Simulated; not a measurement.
# free-standing square Fe monolayer: parallel and opposed starts

Wanted: the moments of free-standing square Fe monolayer and the energy of each order that was tried.

Method: PBE; plane-wave spin-polarised DFT, collinear, PAW, relaxation of atoms; PAW set soft_1.

Most raw output is cut from this account.

### Step 1. Set-up

The cell holds 1 atom: 1 Fe. Its edges and angles: a = 2.520 Å, b = 2.520 Å, c = 14.000 Å, α = 90.0°, β = 90.0°, γ = 90.0°. model lattice. Vacuum lies along c.

### Step 2. Coarse relaxation

The input, input.yaml:

```yaml
crystal:
  lattice:
    - [2.52, 0.0, 0.0]
    - [0.0, 2.52, 0.0]
    - [0.0, 0.0, 14.0]
  atoms:
    - { symbol: Fe, position: [0.0, 0.0, 0.5], spin: 2.8 }
magnetization:
  spin_polarized: true
kpoints:
  mp_grid: { grid: [12, 12, 1] }
hamiltonian:
  xc: pbe
  pseudopotentials: { kind: paw, paw: { folder: soft_1 } }
scf:
  occupations: { method: fermi_dirac, width: 0.1 }
  lower_state_search: "off"
relax:
  adjacent_minimum: "off"
  f_tol: 0.05
  max_steps: 40
```

Command:

```sh
dft run input.yaml --threads 4 --pin off --max-ram 8192MiB --backend cpu --events-out ev --progress --plain --runs-dir out
```

Wall time 1.2 s (4 threads of Arm Neoverse V2, shared host); peak memory 0.34 GiB; 3.8 s of CPU time.

The forces vanish from the start, and no atom moves.

### Step 3. Relaxing the structure

The geometry of step 2 again, with the k-mesh and the force threshold changed.

Edit input.yaml of step 2 so:

```diff
@@ -10,3 +10,3 @@
 kpoints:
-  mp_grid: { grid: [12, 12, 1] }
+  mp_grid: { grid: [18, 18, 1] }
 hamiltonian:
@@ -19,3 +19,3 @@
   adjacent_minimum: "off"
-  f_tol: 0.05
-  max_steps: 40
+  f_tol: 0.01
+  max_steps: 60
```

Elapsed: 1.9 s, on 4 threads; peak memory 0.4 GiB; 7 s of CPU time.

The forces vanish from the start, and no atom moves.

### Step 4. Order 1, typed as ferro +

A self-consistent run from these starting moments shows which magnetic state they lead to.

All moments start parallel, the simplest order.

Edit input.yaml of step 3 so:

```diff
@@ -17,5 +17,6 @@
   lower_state_search: "off"
-relax:
-  adjacent_minimum: "off"
-  f_tol: 0.01
-  max_steps: 60
+checkpoint:
+  write: ground.run
+  compress: false
+  write_wavefunctions: false
+  write_every: 100000
```

Run time: 1.8 s. Hardware: 4 threads; peak memory 0.37 GiB; 6.6 s of CPU time.

Site moment by atom:

| atom | site moment (μB) |
| --- | --- |
| Fe1 | 2.99 |

The run ends ferromagnetic, with moments up to 2.99 μB.

### Step 5. Start 2: antiferro q=(1/2,1/2,0) +−

Wavevectors q are in fractions of the reciprocal vectors of the first cell as typed.

Now an order with opposed moments, at the same cutoff and smearing.

The cell is doubled to 2 atoms to hold this order.

input.yaml, the sections that differ from step 4:

```yaml
crystal:
  lattice:
    - [5.04, 0.0, 0.0]
    - [2.52, 2.52, 0.0]
    - [0.0, 0.0, 14.0]
  atoms:
    - { symbol: Fe, position: [0.0, 0.0, 0.5], spin: 2.8 }
    - { symbol: Fe, position: [0.5, 0.0, 0.5], spin: -2.8 }
kpoints:
  mp_grid: { grid: [9, 18, 1] }
# magnetization, hamiltonian, scf, checkpoint: as in step 4
```

Elapsed: 1.6 s, on 4 threads; peak memory 0.52 GiB.

Site moment by atom:

| atom | site moment (μB) |
| --- | --- |
| Fe1 | 2.74 |
| Fe2 | -2.74 |

The run ends antiferromagnetic, with moments up to 2.74 μB, 297 meV an atom above the first run in free energy.

### Step 6. Run 3 (antiferro q=(0,1/2,0) +−)

This order needs a doubled cell of 2 atoms.

This run holds the same structure in another cell (a 5.040 → 2.520 Å, b 3.564 → 5.040 Å, γ 45.0 → 90.0°).

input.yaml, the sections that differ from step 5:

```yaml
crystal:
  lattice:
    - [2.52, 0.0, 0.0]
    - [0.0, 5.04, 0.0]
    - [0.0, 0.0, 14.0]
  atoms:
    - { symbol: Fe, position: [0.0, 0.0, 0.5], spin: 2.8 }
    - { symbol: Fe, position: [0.0, 0.5, 0.5], spin: -2.8 }
kpoints:
  mp_grid: { grid: [18, 9, 1] }
# magnetization, hamiltonian, scf, checkpoint: as in step 5
```

It took 3.2 s on 4 threads; peak memory 0.57 GiB; 12 s of CPU time.

Site moment by atom:

| atom | site moment (μB) |
| --- | --- |
| Fe1 | 2.81 |
| Fe2 | -2.81 |

The run ends antiferromagnetic, with moments up to 2.81 μB, 173 meV an atom above the first run in free energy.

### Step 7. Ranking

Lowest of the starts tried; no proof of the ground state. Ranking, by row:

| typed order | final state | order kept | energy over the lowest (meV an atom) | energy (meV a magnetic atom) | largest moment (μB) | net moment (μB a cell) | atoms |
| --- | --- | --- | --- | --- | --- | --- | --- |
| ferro + | ferromagnetic | yes | 0 | 0 | 2.991 | 3.076 | 1 |
| antiferro q=(0,1/2,0) +- | antiferromagnetic | yes | 172.9 | 172.9 | 2.812 | 0 | 2 |
| antiferro q=(1/2,1/2,0) +- | antiferromagnetic | yes | 297.1 | 297.1 | 2.74 | 0 | 2 |

### Step 8. Do the couplings give these energies?

Couplings from a run on the lowest state (constrained moments), for some of the shells:

| pair | distance (Å) | mean J (meV) | range within the shell (meV) |
| --- | --- | --- | --- |
| Fe–Fe | 2.52 | 37.2 | 0 |
| Fe–Fe | 3.56 | 1.33 | 0 |

With E = −Σ J e·e over ordered pairs, summed pair by pair out to 5.04 Å, the orders cost (meV a magnetic atom):

| typed order | self-consistent | from the couplings |
| --- | --- | --- |
| ferro + | 0.0 | 0.0 |
| antiferro q=(0,1/2,0) +- | 172.9 | 159.4 |
| antiferro q=(1/2,1/2,0) +- | 297.1 | 297.5 |

### Step 9. Results

```json
{
  "lowest state found": "ferromagnetic (typed ferro +)",
  "largest site moment in that state": "2.99 μB",
  "net moment a cell in that state": "3.08 μB",
  "next state": "antiferromagnetic, 173 meV a magnetic atom higher"
}
```

What this shows: Of the runs that finished, the ferromagnetic state from the start «ferro +» lies lowest, with moments up to 2.99 μB, 173 meV a magnetic atom below the next, an antiferromagnetic state. The couplings rank the orders as the self-consistent runs do; the largest miss is 13.5 meV, on an order at 173 meV.

To bear in mind: Only free energies at a smearing of 0.1 eV are compared; with states at the Fermi level the differences shift at zero width. Only the starts of this study were tried; further patterns, canted and longer-period orders are not in the ranking. The program's own search for lower states was off in the run that this rests on.

[Logs and program files are shortened in this print: banners, set-up blocks, solver, clock and traceback lines can be left out without a mark of their own.]

[Logs are printed without paths, hosts, clocks, repeated set-up lines and the standing remarks that a program may print on its own settings, such as how far it seeks lower states.]

[Hosts, paths, dates, database ids (printed as entryN), source tags and the programs' standing remarks are cut or masked in the printed files.]

[Where a cell is said to come from a database of computed structures, the database is the Materials Project.]
